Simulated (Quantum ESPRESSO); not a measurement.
Records of electronic-structure calculations.

```
Work function and surface energy of Hf(0001) against thickness
1.0
     3.20000    0.00000    0.00000
     1.60000    2.77128    0.00000
     0.00000    0.00000   32.71840
Hf
8
Direct
  0.66667 0.66667 0.22923
  0.00000 0.00000 0.30659
  0.66667 0.66667 0.38396
  0.00000 0.00000 0.46132
  0.66667 0.66667 0.53868
  0.00000 0.00000 0.61604
  0.66667 0.66667 0.69341
  0.00000 0.00000 0.77077
# method: plane-wave DFT, PBE, GBRV ultrasoft pseudopotentials (and 1 further level or step)
# program: Quantum ESPRESSO 7.5
# settings of one run: cutoff 40 Ry, smearing, Marzari-Vanderbilt smearing, smearing width 0.02 Ry, SCF threshold 1.00e-7, metal on, maxstep 100, builder hcp0001, a 3.2, (2, 4, 6, 8) layers, vacuum 7.5, k 12, k2 12, c 5.0624, gbrv-pbe-1.5 potentials, 12×12×1 k-mesh, assume isolated esm, esm bc bc1
# cost: 2 runs, 88 min in all on 4 MPI ranks of Arm Neoverse N1, shared host (the runs of this entry)
# notes: The slabs are cut from the bulk at the tabulated lattice constant and not relaxed; the surface energy comes from a straight line through the energies of all but the thinnest slab.
# work function of the thickest slab, PBE, GBRV ultrasoft: 4.44 eV
# unrelaxed surface energy, PBE, GBRV ultrasoft: 1.81 J/m²
# work function of the thickest slab, PBE, SG15 norm-conserving: 4.36 eV
# unrelaxed surface energy, PBE, SG15 norm-conserving: 1.85 J/m²
```

[Logs are printed without paths, hosts, clocks, repeated set-up lines and the standing remarks that a program may print on its own settings, such as how far it seeks lower states.]

[Hosts, paths, dates, database ids (printed as entryN), source tags and the programs' standing remarks are cut or masked in the printed files.]

[Maps of the electrostatic potential energy from the unnamed code leave out the sawtooth potential of an applied field or a dipole correction, so their vacuum need not be flat; planar profiles and work functions include it.]
